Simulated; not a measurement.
**Simulated STM of Nb(100)-(2x1)-Mn, top site**

What would an STM show on Nb(100)-(2x1)-Mn, top site at several biases?

Main program and level: unnamed code; plane-wave DFT, PBE, built-in PAW, in the first sound run; inputs show where later runs differ.

### 1. The structure

The cell holds 11 atoms: 10 Nb and 1 Mn. Cell: a = 6.600 Å, b = 3.300 Å, c = 26.690 Å, α = 90.0°, β = 90.0°, γ = 90.0°. Vacuum lies along c.

### 2. Relaxing the slab

The structure is relaxed first, because levels and dipoles at a surface follow the positions of the outer atoms.

Contents of input.yaml:

```yaml
crystal:
  lattice:
    - [6.6, 0.0, 0.0]
    - [0.0, 3.3, 0.0]
    - [0.0, 0.0, 26.6900058252]
  atoms:
    - { symbol: Nb, position: [0.0, 0.0, 0.3184712681] }
    - { symbol: Nb, position: [0.5, 0.0, 0.3184712681] }
    - { symbol: Nb, position: [0.25, 0.5, 0.3802921613] }
    - { symbol: Nb, position: [0.75, 0.5, 0.3802921613] }
    - { symbol: Nb, position: [0.0, 0.0, 0.4421130545] }
    - { symbol: Nb, position: [0.5, 0.0, 0.4421130545] }
    - { symbol: Nb, position: [0.25, 0.5, 0.5039339477] }
    - { symbol: Nb, position: [0.75, 0.5, 0.5039339477] }
    - { symbol: Nb, position: [0.0, 0.0, 0.5657548409] }
    - { symbol: Nb, position: [0.5, 0.0, 0.5657548409] }
    - { symbol: Mn, position: [0.0, 0.0, 0.6815287319], spin: 3.5 }
magnetization:
  spin_polarized: true
kpoints:
  mp_grid: { grid: [4, 8, 1] }
hamiltonian:
  xc: pbe
scf:
  occupations: { method: fermi_dirac, width: 0.1 }
  convergence: { dr2_threshold: 1.0e-08 }
efield:
  axis: 3
  dipole_correction: true
  ramp_position: 0.97
  ramp_width: 0.06
relax:
  f_tol: 0.015
  max_steps: 90
  constraints: [{ sites: [0, 1, 2, 3] }]
output:
  write_potential: true
  write_density: true
  volumetric_format: npy
```

The run is started by

```
$ dft run input.yaml --threads 4 --pin off --max-ram 6144MiB --backend cpu --events-out ev --progress --plain --runs-dir out
```

Numbers of over 12 decimals in the logs are rounded to 6 here.

Output:

```text
Engine: dft, aarch64-unknown-linux-gnu
Pseudopotentials: kind: paw
Pseudopotential: Nb, paw, valence charge 13, recommended cutoff 420 eV (normal), Nb.paw
Pseudopotential: Mn, paw, valence charge 15, recommended cutoff 420 eV (normal), Mn.paw
Functional definition: PBE
  parameter kappa = 0.804
  parameter beta = 0.066725
  exchange = pbe_x(kappa = kappa, mu = beta*pi^2/3)
  correlation = pbe_c(beta = beta)
Crystal: 11 atoms, lattice volume = 581.308 Å³
Basis set: ecut = 420 eV, 11405 PW (Γ), exchange–correlation on 90×48×360 points (8 copies of the dense FFT grid, shifted against one another)
Bands: 90, of which v1, the nominal top of the filled ones, is band 73 counted from 1 (72 counted from 0)
Symmetry: 4 space group operations
k-points: 15 of 32
Non-local potential: Nb, projectors of the file, l = 0: 3, l = 1: 2, l = 2: 2, l = 3: 1
Non-local potential: Mn, projectors of the file, l = 0: 3, l = 1: 2, l = 2: 3, l = 3: 1
PAW form: soft (Blöchl's): semilocal exchange-correlation on the pseudo side does not see the compensation charge
PAW one-centre angular grid: Nb, 590 points (default); XC on 64 Gauss nodes
PAW one-centre angular grid: Mn, 590 points (default); XC on 64 Gauss nodes
Initial density: superposition of atomic densities (neutral atoms: chi_scale 0, normalization atom)
Starting moments: Σ|m| = 3.5 μB on 1 of 11 sites
Initial wavefunctions: pseudopotential atomic-orbital guess
Functional: x = pbe(κ = 0.804, μ = 0.219515), c = pbe(β = 0.066725)
SCF iter   1: F=—  HF=-49425.149242 eV  |F-HF|=—  |Δ(HF+E_count)|=         —  Δρ=3.48e-2 (↑3.48e-2 ↓3.47e-2)  dr2=1.83e2  dr2_m=1.97e0  M=4.845 μB ∫|m|=4.921 μB  β_m=0.78  ethr=3.10e-3  p=-0.000 e·Å  D=-1.78e-8 V/Å  ΔV_dip=0.00 eV  dr2_dipole=3.33e0  V_vac-E_F(+/−)=6.28/6.28 eV  ⟨swp⟩=9.9  Hψ=13471  notcnv=0
Mixer restart at iter 1: flushing history
efield: sawtooth ramp at fractional position 0.9700 (set: `efield.ramp_position`, or a place that a band, a saddle search or an elastic batch's reference lends), width 0.0600; the density the first Hamiltonian is built on has a dipole p = -0.000 e·Å; the dipole correction subtracts the counter field D = -1.78e-8 V/Å, which shifts the + side's vacuum level by +0.00 eV against the − side's; the planar-averaged density in the ramp window peaks in size at 1.6e-7 e/Å³
preconditioner: auto → LDOS  [metal: Δε(μ)=0.067 eV  Ē_g=3.684 eV  σ=0.100 eV  W_gap=0.16  n_scr=100 (ndim 8)  ℏωp=11.6 eV  f_vac=0.534  D(μ)=7.50/eV (n_scr^D=34)]
spin=Collinear: LDOS preconditioning applied to the charge; magnetization (m = ρ↑ − ρ↓) channel mixes plain (no charge-response kernel on spin).
SCF iter   2: F=—  HF=-49414.585819 eV  |F-HF|=—  |Δ(HF+E_count)|=    1.06e1  Δρ=1.62e-2 (↑1.55e-2 ↓1.62e-2)  dr2=3.69e1  dr2_m=4.78e-2  M=4.884 μB ∫|m|=5.063 μB  β_m=0.38  ethr=3.10e-3  p=-0.127 e·Å  D=-3.95e-2 V/Å  ΔV_dip=1.05 eV  dr2_dipole=1.02e1  V_vac-E_F(+/−)=4.80/3.74 eV  ⟨swp⟩=5.3  Hψ=6810  notcnv=0  defer=1
density mixer auto → msr1: a metal under ldos (density of states about μ 2.12 of a free-electron gas's, 100 screened modes)
SCF iter   3: F=—  HF=-49412.906551 eV  |F-HF|=—  |Δ(HF+E_count)|=    1.68e0  Δρ=1.02e-2 (↑1.02e-2 ↓8.44e-3)  dr2=1.83e1  dr2_m=6.31e-2  M=4.746 μB ∫|m|=5.061 μB  β_m=0.64  ethr=3.10e-3  p=-0.095 e·Å  D=-2.96e-2 V/Å  ΔV_dip=0.79 eV  dr2_dipole=9.91e0  V_vac-E_F(+/−)=3.65/2.86 eV  ⟨swp⟩=5.0  Hψ=5743  notcnv=0
SCF iter   4: F=—  HF=-49413.095902 eV  |F-HF|=—  |Δ(HF+E_count)|=   1.89e-1  Δρ=7.29e-3 (↑7.29e-3 ↓6.75e-3)  dr2=1.04e1  dr2_m=7.54e-3  M=4.496 μB ∫|m|=5.068 μB  β_m=0.55  ethr=3.10e-3  p=0.119 e·Å  D=3.71e-2 V/Å  ΔV_dip=-0.99 eV  dr2_dipole=1.15e0  V_vac-E_F(+/−)=3.54/4.53 eV  ⟨swp⟩=4.6  Hψ=4433  notcnv=0
SCF iter   5: F=—  HF=-49412.940268 eV  |F-HF|=—  |Δ(HF+E_count)|=   1.56e-1  Δρ=4.85e-3 (↑4.85e-3 ↓4.81e-3)  dr2=6.97e0  dr2_m=1.46e-3  M=4.452 μB ∫|m|=5.112 μB  β_m=0.64  ethr=3.10e-3  p=0.127 e·Å  D=3.95e-2 V/Å  ΔV_dip=-1.05 eV  dr2_dipole=1.17e0  V_vac-E_F(+/−)=3.44/4.50 eV  ⟨swp⟩=1.8  Hψ=3098  notcnv=0
SCF iter   6: F=—  HF=-49412.758815 eV  |F-HF|=—  |Δ(HF+E_count)|=   1.81e-1  Δρ=2.49e-3 (↑2.49e-3 ↓2.46e-3)  dr2=2.26e0  dr2_m=8.62e-4  M=4.431 μB ∫|m|=5.170 μB  β_m=0.62  ethr=3.10e-3  p=0.106 e·Å  D=3.31e-2 V/Å  ΔV_dip=-0.88 eV  dr2_dipole=6.75e-1  V_vac-E_F(+/−)=3.29/4.17 eV  ⟨swp⟩=1.6  Hψ=2851  notcnv=0
SCF iter   7: F=—  HF=-49412.697783 eV  |F-HF|=—  |Δ(HF+E_count)|=         —  Δρ=6.16e-4 (↑6.16e-4 ↓5.23e-4)  dr2=4.57e-2  dr2_m=5.18e-4  M=4.438 μB ∫|m|=5.233 μB  β_m=0.62  ethr=1.56e-3  p=0.061 e·Å  D=1.89e-2 V/Å  ΔV_dip=-0.50 eV  dr2_dipole=3.44e-3  V_vac-E_F(+/−)=3.30/3.80 eV  ⟨swp⟩=2.7  Hψ=3363  notcnv=0
SCF iter   8: F=—  HF=-49412.694091 eV  |F-HF|=—  |Δ(HF+E_count)|=   3.69e-3  Δρ=2.43e-4 (↑2.43e-4 ↓2.03e-4)  dr2=1.04e-2  dr2_m=1.05e-4  M=4.423 μB ∫|m|=5.263 μB  β_m=0.81  ethr=3.15e-5  p=0.051 e·Å  D=1.58e-2 V/Å  ΔV_dip=-0.42 eV  dr2_dipole=3.24e-3  V_vac-E_F(+/−)=3.29/3.71 eV  ⟨swp⟩=2.7  Hψ=4023  notcnv=0
SCF iter   9: F=—  HF=-49412.694159 eV  |F-HF|=—  |Δ(HF+E_count)|=   6.77e-5  Δρ=1.09e-4 (↑1.09e-4 ↓1.05e-4)  dr2=8.79e-5  dr2_m=4.79e-5  M=4.409 μB ∫|m|=5.286 μB  β_m=0.87  ethr=7.17e-6  p=0.052 e·Å  D=1.61e-2 V/Å  ΔV_dip=-0.43 eV  dr2_dipole=2.59e-6  V_vac-E_F(+/−)=3.29/3.72 eV  ⟨swp⟩=1.9  Hψ=3047  notcnv=0
SCF iter  10: F=—  HF=-49412.694259 eV  |F-HF|=—  |Δ(HF+E_count)|=   1.00e-4  Δρ=7.31e-5 (↑7.31e-5 ↓6.72e-5)  dr2=2.41e-4  dr2_m=1.76e-5  M=4.399 μB ∫|m|=5.304 μB  β_m=0.87  ethr=6.06e-8  p=0.050 e·Å  D=1.56e-2 V/Å  ΔV_dip=-0.42 eV  dr2_dipole=9.82e-5  V_vac-E_F(+/−)=3.30/3.71 eV  ⟨swp⟩=3.5  Hψ=5851  notcnv=0
SCF iter  11: F=—  HF=-49412.694308 eV  |F-HF|=—  |Δ(HF+E_count)|=   4.89e-5  Δρ=5.36e-5 (↑5.36e-5 ↓3.29e-5)  dr2=2.03e-4  dr2_m=5.03e-6  M=4.390 μB ∫|m|=5.320 μB  β_m=0.75  ethr=6.06e-8  p=0.049 e·Å  D=1.53e-2 V/Å  ΔV_dip=-0.41 eV  dr2_dipole=1.05e-4  V_vac-E_F(+/−)=3.30/3.71 eV  ⟨swp⟩=2.4  Hψ=5136  notcnv=0
SCF iter  12: F=—  HF=-49412.694315 eV  |F-HF|=—  |Δ(HF+E_count)|=   7.55e-6  Δρ=2.39e-5 (↑2.39e-5 ↓1.57e-5)  dr2=1.06e-4  dr2_m=6.56e-7  M=4.384 μB ∫|m|=5.330 μB  β_m=0.87  ethr=6.06e-8  p=0.049 e·Å  D=1.53e-2 V/Å  ΔV_dip=-0.41 eV  dr2_dipole=3.85e-5  V_vac-E_F(+/−)=3.30/3.71 eV  ⟨swp⟩=2.0  Hψ=3502  notcnv=0
SCF iter  13: F=—  HF=-49412.694314 eV  |F-HF|=—  |Δ(HF+E_count)|=   1.02e-6  Δρ=6.13e-6 (↑6.13e-6 ↓5.83e-6)  dr2=2.56e-6  dr2_m=1.15e-7  M=4.383 μB ∫|m|=5.333 μB  β_m=0.90  ethr=6.06e-8  p=0.050 e·Å  D=1.54e-2 V/Å  ΔV_dip=-0.41 eV  dr2_dipole=1.25e-7  V_vac-E_F(+/−)=3.30/3.71 eV  ⟨swp⟩=1.1  Hψ=2717  notcnv=0
[...]
spin=Collinear: LDOS preconditioning applied to the charge; magnetization (m = ρ↑ − ρ↓) channel mixes plain (no charge-response kernel on spin).
SCF iter   2: F=—  HF=-49413.198083 eV  |F-HF|=—  |Δ(HF+E_count)|=   2.34e-4  Δρ=2.28e-4 (↑2.27e-4 ↓2.28e-4)  dr2=5.81e-3  dr2_m=1.26e-6  M=3.801 μB ∫|m|=5.497 μB  β_m=0.38  ethr=9.80e-6  p=0.036 e·Å  D=1.11e-2 V/Å  ΔV_dip=-0.30 eV  dr2_dipole=2.49e-4  V_vac-E_F(+/−)=3.42/3.72 eV  ⟨swp⟩=1.0  Hψ=3121  notcnv=0
density mixer auto → msr1: a metal under ldos (density of states about μ 2.31 of a free-electron gas's, 100 screened modes)
SCF iter   3: F=—  HF=-49413.197731 eV  |F-HF|=—  |Δ(HF+E_count)|=   3.53e-4  Δρ=1.84e-4 (↑1.84e-4 ↓1.73e-4)  dr2=4.53e-4  dr2_m=1.39e-4  M=3.800 μB ∫|m|=5.497 μB  β_m=0.68  ethr=4.01e-6  p=0.036 e·Å  D=1.11e-2 V/Å  ΔV_dip=-0.30 eV  dr2_dipole=2.69e-5  V_vac-E_F(+/−)=3.42/3.72 eV  ⟨swp⟩=1.8  Hψ=2788  notcnv=0
SCF iter   4: F=—  HF=-49413.197802 eV  |F-HF|=—  |Δ(HF+E_count)|=   7.07e-5  Δρ=1.30e-5 (↑1.25e-5 ↓1.30e-5)  dr2=3.65e-6  dr2_m=2.32e-7  M=3.798 μB ∫|m|=5.497 μB  β_m=0.69  ethr=3.12e-7  p=0.035 e·Å  D=1.10e-2 V/Å  ΔV_dip=-0.29 eV  dr2_dipole=8.41e-7  V_vac-E_F(+/−)=3.42/3.72 eV  ⟨swp⟩=2.0  Hψ=3491  notcnv=0
SCF iter   5: F=—  HF=-49413.197803 eV  |F-HF|=—  |Δ(HF+E_count)|=   1.42e-6  Δρ=1.27e-5 (↑1.27e-5 ↓6.22e-6)  dr2=3.62e-6  dr2_m=1.36e-7  M=3.798 μB ∫|m|=5.498 μB  β_m=0.69  ethr=2.51e-9  p=0.035 e·Å  D=1.10e-2 V/Å  ΔV_dip=-0.29 eV  dr2_dipole=1.07e-6  V_vac-E_F(+/−)=3.42/3.72 eV  ⟨swp⟩=3.1  Hψ=5561  notcnv=0
SCF iter   6: F=—  HF=-49413.197803 eV  |F-HF|=—  |Δ(HF+E_count)|=   1.40e-7  Δρ=3.60e-6 (↑3.60e-6 ↓3.10e-6)  dr2=5.94e-7  dr2_m=2.60e-8  M=3.798 μB ∫|m|=5.498 μB  β_m=0.81  ethr=2.50e-9  p=0.035 e·Å  D=1.10e-2 V/Å  ΔV_dip=-0.29 eV  dr2_dipole=2.71e-7  V_vac-E_F(+/−)=3.42/3.72 eV  ⟨swp⟩=2.0  Hψ=4522  notcnv=0
SCF iter   7: F=—  HF=-49413.197804 eV  |F-HF|=—  |Δ(HF+E_count)|=   3.82e-7  Δρ=1.48e-6 (↑1.33e-6 ↓1.48e-6)  dr2=2.08e-7  dr2_m=4.05e-9  M=3.797 μB ∫|m|=5.498 μB  β_m=0.69  ethr=4.10e-10  p=0.035 e·Å  D=1.10e-2 V/Å  ΔV_dip=-0.29 eV  dr2_dipole=7.48e-8  V_vac-E_F(+/−)=3.42/3.72 eV  ⟨swp⟩=2.2  Hψ=3711  notcnv=0
SCF iter   8: F=—  HF=-49413.197804 eV  |F-HF|=—  |Δ(HF+E_count)|=   3.38e-8  Δρ=2.03e-6 (↑2.03e-6 ↓8.63e-7)  dr2=7.27e-8  dr2_m=6.24e-9  M=3.797 μB ∫|m|=5.498 μB  β_m=0.51  ethr=1.44e-10  p=0.035 e·Å  D=1.10e-2 V/Å  ΔV_dip=-0.29 eV  dr2_dipole=2.07e-8  V_vac-E_F(+/−)=3.42/3.72 eV  ⟨swp⟩=2.0  Hψ=3427  notcnv=0
SCF iter   9: F=—  HF=-49413.197804 eV  |F-HF|=—  |Δ(HF+E_count)|=   1.70e-9  Δρ=5.16e-7 (↑4.04e-7 ↓5.16e-7)  dr2=1.58e-9  dr2_m=1.01e-9  M=3.797 μB ∫|m|=5.498 μB  β_m=0.58  ethr=5.02e-11  p=0.035 e·Å  D=1.10e-2 V/Å  ΔV_dip=-0.29 eV  dr2_dipole=1.31e-10  V_vac-E_F(+/−)=3.42/3.72 eV  ⟨swp⟩=2.1  Hψ=4243  notcnv=0
SCF iter  10: F=-49413.197804 eV  HF=-49413.197804 eV  |F-HF|=7.91e-9  |Δ(HF+E_count)|=   1.10e-8  Δρ=6.64e-7 (↑2.10e-7 ↓6.64e-7)  dr2=8.06e-9  dr2_m=8.78e-10  M=3.797 μB ∫|m|=5.498 μB  ethr=1.09e-12  p=0.035 e·Å  D=1.10e-2 V/Å  ΔV_dip=-0.29 eV  dr2_dipole=2.51e-9  V_vac-E_F(+/−)=3.42/3.72 eV  ⟨swp⟩=5.4  Hψ=16853  notcnv=0
SCF 7 converged in 10 iterations: F = -49413.197804 eV  dr2 = 8.06e-9
relax step   7: F+E_penalty+E_count = -49413.19780356 eV  Δ(F+E_penalty+E_count) = -3.682e-4 eV  max|allowed force component| = 8.820e-3 eV/Å  Δτ_max = 0.0097 Å  (10 SCF iters, accepted)
NSCF: frozen V_eff on 15 k-points
the search or the solves at the SCF's close seem to have found levels that the self-consistency loop had missed (the run counts 1). By its estimate they hold under 1e-12 electrons; where the run keeps them, the occupations were computed again with them
WARN: The output density's exchange-correlation potential varies sharply where the density is thin. Do not read a vacuum level from v_tot or v_xc, or from such a field of the output density. On a cell that repeats whose density bears no net charge and no dipole along the vacuum's axis use v_es (v_loc + v_h of the components); under efield.dipole_correction with no amplitude use v_es + v_field, which holds any externa [...]
SCF converged after 10 iterations
Magnetization: 3.7973 μB (74.3987 up, 70.6013 down)
Absolute magnetization: 5.4995 μB (∫|ρ↑−ρ↓|, with the PAW one-centre terms)
Spin contamination: 1.1996 ħ² per cell (⟨S²⟩ above its minimum at these occupations)
Per-site moments (μB) at R_I (Å): [(0.028632, 1.178877), (0.00635964, 1.178877), (-0.00676283, 1.177823), (-0.00676283, 1.177823), (0.030881, 1.177823), (0.021702, 1.179713), (0.038938, 1.130461), (0.038938, 1.130461), (-0.406956, 1.011398), (-0.062187, 1.130461), (3.753052, 1.011398)]
Free energy (F): -49413.197804 eV
Harris-Foulkes:  -49413.197804 eV  (|F-HF|=7.91e-9)
Internal energy: -49412.721722 eV  (E = F + TS)
E sigma→0 (E₀):  -49412.959763 eV
Entropy (-TS):   -0.476082 eV (-43.280 meV/atom)
Fermi energy:    3.693907 eV
Dipole field:    D = 0.011028 V/Å  (p = 0.035428 e·Å, saw-weighted, corrected)
Work function:   Φ+ = 3.4235 eV   Φ− = 3.7178 eV
Levels:          The Fermi level and band energies are counted from a zero that moves with the ramp; work functions are not
--- Per-component energies (eV) ---
  E_band       = -2940.527828
  E_kinetic    = 4232.583889
  E_local      = -168042.369965  (includes V_loc(G=0)·N_el)
  E_nonlocal   = 1456.790297
  E_hartree    = 81527.642700
  E_xc         = -1855.504270
  E_vxc        = -2256.516084  (∫ρ·V_xc dr)
  E_paw        = -32042.142958  (= ΣΔE_a)
  E_vpaw       = -1387.825910  (= ΣTr[D̂ρ^β])
  E_aug_tail   = 0.000056  (compensation charges beyond the density's cutoff)
  E_efield     = 0.000195  (sawtooth field / dipole correction)
  E_vefield    = 1.544202  (∫n·V_field dr)
  E_ewald      = 65310.278334
  E_smearing   = -0.476082  (= −TS)
  E_closure    = 0.000000  (closes the sum)
  Σ components = -49413.197804   (vs F -49413.197804, Δ=0.00e0)
--- Forces (eV/Å), atoms counted from 1 ---
  atom   1  Nb     0.00000000     0.00000000     1.23832496
  atom   2  Nb     0.00000000     0.00000000     1.21275442
  atom   3  Nb    -0.06946880     0.00000000    -1.22364857
  atom   4  Nb     0.06946880     0.00000000    -1.22364857
  atom   5  Nb     0.00000000     0.00000000    -0.00612090
  atom   6  Nb     0.00000000     0.00000000    -0.00621303
  atom   7  Nb     0.00513337     0.00000000     0.00069553
  atom   8  Nb    -0.00513337     0.00000000     0.00069553
  atom   9  Nb     0.00000000     0.00000000    -0.00125527
  atom  10  Nb     0.00000000     0.00000000     0.00882026
  atom  11  Mn     0.00000000     0.00000000    -0.00042641
  max |Σ_I F_I| component: 2.21e-5 eV/Å
--- Band table (eV; the first three rows and the last of 30) ---
  k-point 0 ↑: bands = [... 69 lower, 3.3199, 3.6083, 3.7670, 3.8779, 3.8784, 4.0937, 4.0950, 4.1117, ... 13 higher]
  k-point 1 ↑: bands = [... 69 lower, 3.5030, 3.5442, 3.5608, 3.6005, 3.7471, 3.9898, 4.0482, 4.1718, ... 13 higher]
  k-point 2 ↑: bands = [... 69 lower, 3.1222, 3.1926, 3.2488, 3.4567, 3.6831, 3.6974, 3.9255, 3.9413, ... 13 higher]
  k-point 14 ↓: bands = [... 69 lower, 3.5681, 3.6812, 3.9091, 3.9458, 4.0223, 4.0420, 4.1223, 4.5596, ... 13 higher]
--- Relaxed structure (7 steps of the walk, 7 accepted, 0 SCFs on fresh bases) ---
  F+E_penalty+E_count = -49413.19780356 eV   max|allowed force component| = 8.820e-3 eV/Å
  atoms:
    - { symbol: Nb, position: [0.0, 0.0, 0.3184712681] }
    - { symbol: Nb, position: [0.5, 0.0, 0.3184712681] }
    - { symbol: Nb, position: [0.25, 0.5, 0.3802921613] }
    - { symbol: Nb, position: [0.750000, 0.5, 0.3802921613] }
    - { symbol: Nb, position: [0.0, 0.0, 0.441947] }
    - { symbol: Nb, position: [0.5, 0.0, 0.442244] }
    - { symbol: Nb, position: [0.251887, 0.5, 0.505030] }
    - { symbol: Nb, position: [0.748113, 0.5, 0.505030] }
    - { symbol: Nb, position: [0.0, 0.0, 0.564701] }
    - { symbol: Nb, position: [0.5, 0.0, 0.559407] }
    - { symbol: Mn, position: [0.0, 0.0, 0.656566] }
```

The job ended after 6.6 min (4 threads of Arm Neoverse V2, shared host; peak memory 2 GiB).

Step by step:

```
step  energy less that of the first step (eV)  largest force component (eV/Å)
   1                                   0.0000                          1.0665
   2                                  -0.2134                          0.8687
   3                                  -0.4094                          0.5184
   4                                  -0.4948                          0.1352
   5                                  -0.4994                          0.1652
   6                                  -0.5031                          0.0384
   7                                  -0.5035                          0.0088
```

Forces are held to the 4 operations that the run works with; a distortion that breaks them can't arise in this run.

The atoms that moved most (Å):

```
atom      dx     dy      dz  length
Mn11   0.000  0.000  -0.666   0.666
Nb10   0.000  0.000  -0.169   0.169
 Nb8  -0.012  0.000   0.029   0.032
 Nb7   0.012  0.000   0.029   0.032
 Nb9   0.000  0.000  -0.028   0.028
```

This step gave:

* energy at zero smearing: -49412.9598 eV
* total moment: 3.797 μB
* work function, upper face: 3.423 eV
* work function, lower face: 3.718 eV
* dipole along the normal: 0.03543 e·Å
* step between the vacuum levels: -0.2943 eV

Site moment by atom:

```
atom  site moment (μB)
 Nb1              0.03
 Nb2              0.01
 Nb3             -0.01
 Nb4             -0.01
 Nb5              0.03
 Nb6              0.02
 Nb7              0.04
 Nb8              0.04
 Nb9             -0.41
Nb10             -0.06
Mn11              3.75
```

The relaxation took 7 steps and lowered the energy by 0.50 eV; the largest force on the free atoms ends at 0.0088 eV/Å.

The work function of the upper face is 3.42 eV.

(Continued in part 2 of 3.)

[Logs are printed without paths, hosts, clocks, repeated set-up lines and the standing remarks that a program may print on its own settings, such as how far it seeks lower states.]

[Hosts, paths, dates, database ids (printed as entryN), source tags and the programs' standing remarks are cut or masked in the printed files.]
